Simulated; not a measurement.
# Y on Cu(111): change of the work function, part 2 of 3

Aim: the work function of Cu(111) at several coverages of Y (fcc site), and the dipole that each adsorbate carries.

Plane-wave DFT, PBE, built-in PAW.

So far, work function, upper face (eV): step 2 (the clean slab) 4.79.

## Step 3: The covered slab, k-mesh 4×4×1, coverage 0.111 ML

System of this step: YCu36 (Y/Cu(111)). The cell holds 37 atoms: 36 Cu and 1 Y. Its edges and angles: a = 7.658 Å, b = 7.658 Å, c = 27.224 Å, α = 90.0°, β = 90.0°, γ = 60.0°. Vacuum lies along c.

The clean slab as it ended is repeated in the plane and the adsorbate is set on one face; the cell's size fixes the coverage, and the k-mesh shrinks with it to keep the sampling density about even. Adsorbate and upper layers relax, since the dipole depends on the height.

Input file input.yaml:

```yaml
crystal:
  lattice:
    - [7.6579664403, 1.0e-10, 0.0]
    - [3.8289832201, 6.6319934787, 0.0]
    - [0.0, 0.0, 27.2238679849]
  atoms:
    - { symbol: Cu, position: [0.0, 0.0, 0.3305922584] }
    - { symbol: Cu, position: [0.1111111111, 0.1111111111, 0.4071513452] }
    - { symbol: Cu, position: [0.2222222222, 0.2222222222, 0.483710432] }
    - { symbol: Cu, position: [0.0, 0.0, 0.5602695188] }
    - { symbol: Cu, position: [0.0, 0.3333333333, 0.3305922584] }
    - { symbol: Cu, position: [0.1111111111, 0.4444444444, 0.4071513452] }
    - { symbol: Cu, position: [0.2222222222, 0.5555555556, 0.483710432] }
    - { symbol: Cu, position: [0.0, 0.3333333333, 0.5602695188] }
    - { symbol: Cu, position: [0.0, 0.6666666667, 0.3305922584] }
    - { symbol: Cu, position: [0.1111111111, 0.7777777778, 0.4071513452] }
    - { symbol: Cu, position: [0.2222222222, 0.8888888889, 0.483710432] }
    - { symbol: Cu, position: [0.0, 0.6666666667, 0.5602695188] }
    - { symbol: Cu, position: [0.3333333333, 0.0, 0.3305922584] }
    - { symbol: Cu, position: [0.4444444444, 0.1111111111, 0.4071513452] }
    - { symbol: Cu, position: [0.5555555556, 0.2222222222, 0.483710432] }
    - { symbol: Cu, position: [0.3333333333, 0.0, 0.5602695188] }
    - { symbol: Cu, position: [0.3333333333, 0.3333333333, 0.3305922584] }
    - { symbol: Cu, position: [0.4444444444, 0.4444444444, 0.4071513452] }
    - { symbol: Cu, position: [0.5555555556, 0.5555555556, 0.483710432] }
    - { symbol: Cu, position: [0.3333333333, 0.3333333333, 0.5602695188] }
    - { symbol: Cu, position: [0.3333333333, 0.6666666667, 0.3305922584] }
    - { symbol: Cu, position: [0.4444444444, 0.7777777778, 0.4071513452] }
    - { symbol: Cu, position: [0.5555555556, 0.8888888889, 0.483710432] }
    - { symbol: Cu, position: [0.3333333333, 0.6666666667, 0.5602695188] }
    - { symbol: Cu, position: [0.6666666667, 0.0, 0.3305922584] }
    - { symbol: Cu, position: [0.7777777778, 0.1111111111, 0.4071513452] }
    - { symbol: Cu, position: [0.8888888889, 0.2222222222, 0.483710432] }
    - { symbol: Cu, position: [0.6666666667, 0.0, 0.5602695188] }
    - { symbol: Cu, position: [0.6666666667, 0.3333333333, 0.3305922584] }
    - { symbol: Cu, position: [0.7777777778, 0.4444444444, 0.4071513452] }
    - { symbol: Cu, position: [0.8888888889, 0.5555555556, 0.483710432] }
    - { symbol: Cu, position: [0.6666666667, 0.3333333333, 0.5602695188] }
    - { symbol: Cu, position: [0.6666666667, 0.6666666667, 0.3305922584] }
    - { symbol: Cu, position: [0.7777777778, 0.7777777778, 0.4071513452] }
    - { symbol: Cu, position: [0.8888888889, 0.8888888889, 0.483710432] }
    - { symbol: Cu, position: [0.6666666667, 0.6666666667, 0.5602695188] }
    - { symbol: "Y", position: [0.1111111111, 0.1111111111, 0.6694077416] }
kpoints:
  mp_grid: { grid: [4, 4, 1] }
hamiltonian:
  xc: pbe
scf:
  occupations: { method: fermi_dirac, width: 0.1 }
  convergence: { dr2_threshold: 1.0e-08 }
efield:
  axis: 3
  dipole_correction: true
  ramp_position: 0.97
  ramp_width: 0.06
relax:
  f_tol: 0.02
  max_steps: 60
  constraints:
    - { sites: [0, 1, 4, 5, 8, 9, 12, 13, 16, 17, 20, 21, 24, 25, 28, 29, 32, 33] }
output:
  write_potential: true
  write_density: true
  volumetric_format: npy
```

Run with:

```
> dft run input.yaml --threads 4 --pin off --max-ram 16384MiB --backend cpu --events-out ev --progress --plain --runs-dir out
```

Numbers of over 12 decimals in the logs are rounded to 6 here.

Output:

```text
[...]
Crystal: 37 atoms, lattice volume = 1382.634 Å³
Basis set: ecut = 420 eV, 27037 PW (Γ), exchange–correlation on 108×108×384 points (8 copies of the dense FFT grid, shifted against one another)
Bands: 417, of which v1, the nominal top of the filled ones, is band 348 counted from 1 (347 counted from 0)
Symmetry: 6 space group operations
[...]
k-points: 4 of 16 (time reversal used)
[...]
SCF iter   1: F=—  HF=-242345.144051 eV  |F-HF|=—  |Δ(HF+E_count)|=         —  Δρ=7.55e-3  dr2=1.45e1  ethr=1.77e-3  p=0.624 e·Å  D=8.17e-2 V/Å  ΔV_dip=-2.22 eV  dr2_dipole=6.51e0  V_vac-E_F(+/−)=2.63/4.85 eV  ⟨swp⟩=6.2  Hψ=6683  notcnv=0  defer=134
[...]
SCF iter  16: F=-242344.962836 eV  HF=-242344.962836 eV  |F-HF|=1.70e-8  |Δ(HF+E_count)|=   7.34e-8  Δρ=5.59e-7  dr2=5.27e-9  ethr=1.44e-12  p=0.499 e·Å  D=6.53e-2 V/Å  ΔV_dip=-1.78 eV  dr2_dipole=2.35e-10  V_vac-E_F(+/−)=3.01/4.79 eV  ⟨swp⟩=9.0  Hψ=10166  notcnv=0
SCF 1 converged in 16 iterations: F = -242344.962836 eV  dr2 = 5.27e-9
[...]
relax step   1: F+E_penalty+E_count = -242344.96283644 eV  Δ(F+E_penalty+E_count) = +0.000e0 eV  max|allowed force component| = 2.167e0 eV/Å  Δτ_max = 0.0000 Å  (16 SCF iters, accepted)
[...]
iter 1 solved again at ethr=1.32e-5 eV; its pass at ethr=3.10e-3 eV (dr2=9.17e-2 eV) is discarded
[...]
SCF iter  13: F=-242345.421693 eV  HF=-242345.421693 eV  |F-HF|=2.21e-8  |Δ(HF+E_count)|=   5.27e-8  Δρ=6.84e-7  dr2=8.74e-9  ethr=1.44e-12  p=0.535 e·Å  D=7.00e-2 V/Å  ΔV_dip=-1.91 eV  dr2_dipole=2.70e-14  V_vac-E_F(+/−)=2.90/4.80 eV  ⟨swp⟩=7.5  Hψ=11317  notcnv=0
SCF 2 converged in 13 iterations: F = -242345.421693 eV  dr2 = 8.74e-9
relax step   2: F+E_penalty+E_count = -242345.42169331 eV  Δ(F+E_penalty+E_count) = -4.589e-1 eV  max|allowed force component| = 2.246e0 eV/Å  Δτ_max = 0.1949 Å  (13 SCF iters, accepted)
SCF iter   1: F=—  HF=-242345.904859 eV  |F-HF|=—  |Δ(HF+E_count)|=         —  Δρ=2.50e-3  dr2=1.23e-1  ethr=8.44e-5  p=0.535 e·Å  D=7.00e-2 V/Å  ΔV_dip=-1.91 eV  dr2_dipole=5.80e-3  V_vac-E_F(+/−)=2.91/4.81 eV  ⟨swp⟩=5.5  Hψ=3686  notcnv=0  defer=165
[...]
SCF iter  14: F=-242345.883139 eV  HF=-242345.883139 eV  |F-HF|=8.15e-9  |Δ(HF+E_count)|=   9.11e-8  Δρ=4.67e-7  dr2=2.18e-9  ethr=1.44e-12  p=0.576 e·Å  D=7.54e-2 V/Å  ΔV_dip=-2.05 eV  dr2_dipole=3.95e-11  V_vac-E_F(+/−)=2.76/4.81 eV  ⟨swp⟩=9.0  Hψ=10755  notcnv=0
SCF 3 converged in 14 iterations: F = -242345.883139 eV  dr2 = 2.18e-9
[...]
relax step   3: F+E_penalty+E_count = -242345.88313900 eV  Δ(F+E_penalty+E_count) = -4.614e-1 eV  max|allowed force component| = 1.964e0 eV/Å  Δτ_max = 0.1941 Å  (14 SCF iters, accepted)
[...]
relax step   4: F+E_penalty+E_count = -242346.21369551 eV  Δ(F+E_penalty+E_count) = -3.306e-1 eV  max|allowed force component| = 1.090e0 eV/Å  Δτ_max = 0.1961 Å  (14 SCF iters, accepted)
[...]
relax step   5: F+E_penalty+E_count = -242346.34967746 eV  Δ(F+E_penalty+E_count) = -1.360e-1 eV  max|allowed force component| = 2.976e-1 eV/Å  Δτ_max = 0.1949 Å  (14 SCF iters, accepted)
[...]
relax step   6: F+E_penalty+E_count = -242346.37305022 eV  Δ(F+E_penalty+E_count) = -2.337e-2 eV  max|allowed force component| = 2.209e-1 eV/Å  Δτ_max = 0.1850 Å  (16 SCF iters, accepted)
[...]
relax step   7: F+E_penalty+E_count = -242346.41264855 eV  Δ(F+E_penalty+E_count) = -3.960e-2 eV  max|allowed force component| = 2.145e-2 eV/Å  Δτ_max = 0.0695 Å  (14 SCF iters, accepted)
SCF iter   1: F=—  HF=-242346.412800 eV  |F-HF|=—  |Δ(HF+E_count)|=         —  Δρ=2.99e-4  dr2=1.04e-3  ethr=1.52e-6  p=0.626 e·Å  D=8.20e-2 V/Å  ΔV_dip=-2.23 eV  dr2_dipole=5.54e-5  V_vac-E_F(+/−)=2.60/4.83 eV  ⟨swp⟩=3.0  Hψ=3464  notcnv=0  defer=164
[...]
SCF iter  11: F=-242346.412911 eV  HF=-242346.412911 eV  |F-HF|=1.30e-8  |Δ(HF+E_count)|=   6.32e-9  Δρ=4.85e-7  dr2=2.69e-9  ethr=1.44e-12  p=0.627 e·Å  D=8.20e-2 V/Å  ΔV_dip=-2.23 eV  dr2_dipole=7.86e-11  V_vac-E_F(+/−)=2.59/4.83 eV  ⟨swp⟩=8.2  Hψ=10053  notcnv=0
SCF 8 converged in 11 iterations: F = -242346.412911 eV  dr2 = 2.69e-9
relax step   8: F+E_penalty+E_count = -242346.41291089 eV  Δ(F+E_penalty+E_count) = -2.623e-4 eV  max|allowed force component| = 1.602e-3 eV/Å  Δτ_max = 0.0065 Å  (11 SCF iters, accepted)
NSCF: frozen V_eff on 4 k-points
[...]
WARN: The output density's exchange-correlation potential varies sharply where the density is thin. Do not read a vacuum level from v_tot or v_xc, or from such a field of the output density. On a cell that repeats whose density bears no net charge and no dipole along the vacuum's axis use v_es (v_loc + v_h of the components); under efield.dipole_correction with no amplitude use v_es + v_field, which holds any externa [...]
SCF converged after 11 iterations
Free energy (F): -242346.412911 eV
[...]
Internal energy: -242345.867976 eV  (E = F + TS)
E sigma→0 (E₀):  -242346.140444 eV
Entropy (-TS):   -0.544934 eV (-14.728 meV/atom)
Fermi energy:    2.992624 eV
Dipole field:    D = 0.082013 V/Å  (p = 0.626656 e·Å, saw-weighted, corrected)
Work function:   Φ+ = 2.5939 eV   Φ− = 4.8265 eV
[...]
--- Forces (eV/Å), atoms counted from 1 ---
  atom   1  Cu    -0.00871365    -0.00503083    -0.02011720
  atom   2  Cu    -0.00000000     0.00000000    -0.10128187
  atom   3  Cu    -0.00007763    -0.00004482     0.00088062
  atom   4  Cu    -0.00094802    -0.00054734     0.00132322
  atom   5  Cu    -0.00000000     0.01006166    -0.02011720
  atom   6  Cu     0.03600055     0.03514230     0.03070042
  atom   7  Cu    -0.00013162     0.00007599    -0.00023196
  atom   8  Cu    -0.00000000     0.00109467     0.00132322
  atom   9  Cu    -0.01385858     0.00800126    -0.01448686
  atom  10  Cu    -0.01243385    -0.04874854     0.03070042
  atom  11  Cu    -0.00000000     0.00008964     0.00088062
  atom  12  Cu     0.00022092    -0.00012755     0.00031165
  atom  13  Cu     0.00871365    -0.00503083    -0.02011720
  atom  14  Cu     0.04843440     0.01360624     0.03070042
  atom  15  Cu     0.00000000    -0.00015198    -0.00023196
  atom  16  Cu     0.00094802    -0.00054734     0.00132322
  atom  17  Cu     0.00500968     0.00289234     0.00033895
  atom  18  Cu     0.00000000     0.00000000     0.16176977
  atom  19  Cu     0.00013162     0.00007599    -0.00023196
  atom  20  Cu    -0.00058503    -0.00033776    -0.00131851
  atom  21  Cu     0.00000000    -0.00578468     0.00033895
  atom  22  Cu     0.01243385    -0.04874854     0.03070042
  atom  23  Cu     0.00064251    -0.00037095    -0.00061731
  atom  24  Cu    -0.00000000     0.00067553    -0.00131851
  atom  25  Cu     0.00000000    -0.01600251    -0.01448686
  atom  26  Cu    -0.04843440     0.01360624     0.03070042
  atom  27  Cu     0.00007763    -0.00004482     0.00088062
  atom  28  Cu    -0.00000000     0.00025510     0.00031165
  atom  29  Cu    -0.00500968     0.00289234     0.00033895
  atom  30  Cu    -0.03600055     0.03514230     0.03070042
  atom  31  Cu    -0.00000000     0.00074190    -0.00061731
  atom  32  Cu     0.00058503    -0.00033776    -0.00131851
  atom  33  Cu     0.01385858     0.00800126    -0.01448686
  atom  34  Cu    -0.00000000    -0.00000000    -0.14148987
  atom  35  Cu    -0.00064251    -0.00037095    -0.00061731
  atom  36  Cu    -0.00022092    -0.00012755     0.00031165
  atom  37  Y      0.00000000     0.00000000    -0.00160153
  max |Σ_I F_I| component: 1.53e-4 eV/Å
--- Band table (eV) ---
  k-point 0: bands = [... 344 lower, 2.2650, 2.2650, 2.3034, 2.4495, 2.4495, 2.4696, 2.5372, 3.7267, ... 65 higher]
  k-point 1: bands = [... 344 lower, 2.1592, 2.2080, 2.2742, 2.8678, 3.0579, 3.0694, 3.3824, 3.4686, ... 65 higher]
  k-point 2: bands = [... 344 lower, 2.8091, 2.8138, 2.8229, 3.2178, 3.2369, 3.2427, 3.3190, 3.5197, ... 65 higher]
  k-point 3: bands = [... 344 lower, 2.8278, 2.9560, 2.9858, 3.0937, 3.1733, 3.2318, 3.3133, 3.4451, ... 65 higher]
--- Relaxed structure (8 steps of the walk, 8 accepted, 0 SCFs on fresh bases) ---
  F+E_penalty+E_count = -242346.41291089 eV   max|allowed force component| = 1.602e-3 eV/Å
  atoms:
    - { symbol: Cu, position: [1.1111113280699718e-11, 1.111111328069972e-11, 0.3305922584] }
    - { symbol: Cu, position: [0.111111, 0.111111, 0.4071513452] }
    - { symbol: Cu, position: [0.222736, 0.222736, 0.482797] }
    - { symbol: Cu, position: [-0.0037581, -0.0037581, 0.557733] }
    - { symbol: Cu, position: [1.1111139786024182e-11, 0.333333, 0.3305922584] }
    - { symbol: Cu, position: [0.111111, 0.444444, 0.4071513452] }
    - { symbol: Cu, position: [0.223114, 0.555110, 0.485268] }
    - { symbol: Cu, position: [-0.0037581, 0.340850, 0.557733] }
    - { symbol: Cu, position: [-2.2222224060897133e-11, 0.666667, 0.3305922584] }
    - { symbol: Cu, position: [0.111111, 0.777778, 0.4071513452] }
    - { symbol: Cu, position: [0.222736, 0.887862, 0.482797] }
    - { symbol: Cu, position: [-0.000272635, 0.666803, 0.561721] }
    - { symbol: Cu, position: [0.333333, 1.1111113280699718e-11, 0.3305922584] }
    - { symbol: Cu, position: [0.444444, 0.111111, 0.4071513452] }
    - { symbol: Cu, position: [0.555110, 0.223114, 0.485268] }
    - { symbol: Cu, position: [0.340850, -0.0037581, 0.557733] }
    - { symbol: Cu, position: [0.333333, 0.333333, 0.3305922584] }
    - { symbol: Cu, position: [0.444444, 0.444444, 0.4071513452] }
    - { symbol: Cu, position: [0.555110, 0.555110, 0.485268] }
    - { symbol: Cu, position: [0.331602, 0.331602, 0.563581] }
    - { symbol: Cu, position: [0.333333, 0.666667, 0.3305922584] }
    - { symbol: Cu, position: [0.444444, 0.777778, 0.4071513452] }
    - { symbol: Cu, position: [0.558236, 0.887549, 0.482942] }
    - { symbol: Cu, position: [0.331602, 0.670130, 0.563581] }
    - { symbol: Cu, position: [0.666667, -2.2222204306928896e-11, 0.3305922584] }
    - { symbol: Cu, position: [0.777778, 0.111111, 0.4071513452] }
    - { symbol: Cu, position: [0.887862, 0.222736, 0.482797] }
    - { symbol: Cu, position: [0.666803, -0.000272635, 0.561721] }
    - { symbol: Cu, position: [0.666667, 0.333333, 0.3305922584] }
    - { symbol: Cu, position: [0.777778, 0.444444, 0.4071513452] }
    - { symbol: Cu, position: [0.887549, 0.558236, 0.482942] }
    - { symbol: Cu, position: [0.670130, 0.331602, 0.563581] }
    - { symbol: Cu, position: [0.666667, 0.666667, 0.3305922584] }
    - { symbol: Cu, position: [0.777778, 0.777778, 0.4071513452] }
    - { symbol: Cu, position: [0.887549, 0.887549, 0.482942] }
    - { symbol: Cu, position: [0.666803, 0.666803, 0.561721] }
    - { symbol: Y, position: [0.111111, 0.111111, 0.636659] }
```

It took 27 min on 4 threads of Arm Neoverse V1, shared host; peak memory 9.9 GiB; 79 min of CPU time.

Relaxation path:

```tsv
step	energy less that of the first step (eV)	largest force component (eV/Å)
1	0.0000	2.1671
2	-0.4589	2.2457
3	-0.9203	1.9636
4	-1.2509	1.0901
5	-1.3868	0.2976
6	-1.4102	0.2209
7	-1.4498	0.0214
8	-1.4501	0.0016
```

Forces are held to the 6 operations that the run works with; a distortion that breaks them can't arise in this run.

The atoms that moved most (Å):

```tsv
atom	dx	dy	dz	length
Y37	0.000	0.000	-0.892	0.892
Cu20	-0.020	-0.011	0.090	0.093
Cu24	0.000	0.023	0.090	0.093
Cu32	0.020	-0.011	0.090	0.093
Cu8	0.000	0.050	-0.069	0.085
Cu4	-0.043	-0.025	-0.069	0.085
Cu16	0.043	-0.025	-0.069	0.085
Cu19	-0.005	-0.003	0.042	0.043
```

Final coordinates:

```xyz
37
Lattice="7.6580 0.0000 0.0000 3.8290 6.6320 0.0000 0.0000 0.0000 27.2239" Properties=species:S:1:pos:R:3
Cu    0.0000    0.0000    9.0000
Cu    1.2763    0.7369   11.0842
Cu    2.5586    1.4772   13.1436
Cu   -0.0432   -0.0249   15.1837
Cu    1.2763    2.2107    9.0000
Cu    2.5527    2.9476   11.0842
Cu    3.8341    3.6815   13.2109
Cu    1.2763    2.2605   15.1837
Cu    2.5527    4.4213    9.0000
Cu    3.8290    5.1582   11.0842
Cu    5.1053    5.8883   13.1436
Cu    2.5511    4.4222   15.2922
Cu    2.5527    0.0000    9.0000
Cu    3.8290    0.7369   11.0842
Cu    5.1053    1.4797   13.2109
Cu    2.5958   -0.0249   15.1837
Cu    3.8290    2.2107    9.0000
Cu    5.1053    2.9476   11.0842
Cu    6.3765    3.6815   13.2109
Cu    3.8091    2.1992   15.3429
Cu    5.1053    4.4213    9.0000
Cu    6.3816    5.1582   11.0842
Cu    7.6734    5.8862   13.1475
Cu    5.1053    4.4443   15.3429
Cu    5.1053    0.0000    9.0000
Cu    6.3816    0.7369   11.0842
Cu    7.6521    1.4772   13.1436
Cu    5.1053   -0.0018   15.2922
Cu    6.3816    2.2107    9.0000
Cu    7.6580    2.9476   11.0842
Cu    8.9343    3.7022   13.1475
Cu    6.4015    2.1992   15.3429
Cu    7.6580    4.4213    9.0000
Cu    8.9343    5.1582   11.0842
Cu   10.1952    5.8862   13.1475
Cu    7.6595    4.4222   15.2922
Y     1.2763    0.7369   17.3323
```

Numbers from this step:

| Property | Result |
| --- | --- |
| energy at zero smearing | -242346.1404 eV |
| work function, upper face | 2.594 eV |
| work function, lower face | 4.827 eV |
| dipole along the normal | 0.6267 e·Å |
| step between the vacuum levels | -2.233 eV |

Running mean over 2.084 Å of the planar mean; the ramp of the sawtooth is left out. Electron's electrostatic potential energy less the Fermi level against z:

```tsv
z (Å)	electron's electrostatic potential energy less the Fermi level (eV)
3.5	4.83
4.0	4.83
4.5	4.83
5.0	4.82
5.5	4.81
6.0	4.77
6.5	4.63
7.0	4.13
7.5	2.04
8.0	-2.74
8.5	-7.13
9.0	-8.55
9.5	-8.76
10.0	-8.80
10.5	-8.83
11.0	-8.85
11.5	-8.85
12.0	-8.83
12.5	-8.81
13.0	-8.81
13.5	-8.78
14.0	-8.64
14.5	-8.61
15.0	-8.71
15.5	-8.46
16.0	-6.42
16.5	-2.57
17.0	0.0761
17.5	0.555
18.0	0.839
18.5	1.46
19.0	2.08
19.5	2.38
20.0	2.50
20.5	2.56
21.0	2.58
21.5	2.59
22.0	2.59
22.5	2.59
23.0	2.59
23.5	2.59
24.0	2.59
```

The relaxation took 8 steps and lowered the energy by 1.5 eV; the largest force on the free atoms ends at 0.0016 eV/Å.

The covered face has 2.59 eV, -2.19 eV against the clean one; the bare back face has moved by +0.04 eV, a measure of how thin the slab is.

(Part 2 of 3 ends here.)

[Logs are printed without paths, hosts, clocks, repeated set-up lines and the standing remarks that a program may print on its own settings, such as how far it seeks lower states.]

[Hosts, paths, dates, database ids (printed as entryN), source tags and the programs' standing remarks are cut or masked in the printed files.]

[Maps of the electrostatic potential energy from the program leave out the sawtooth potential of an applied field or a dipole correction, so their vacuum need not be flat; planar profiles and work functions include it.]
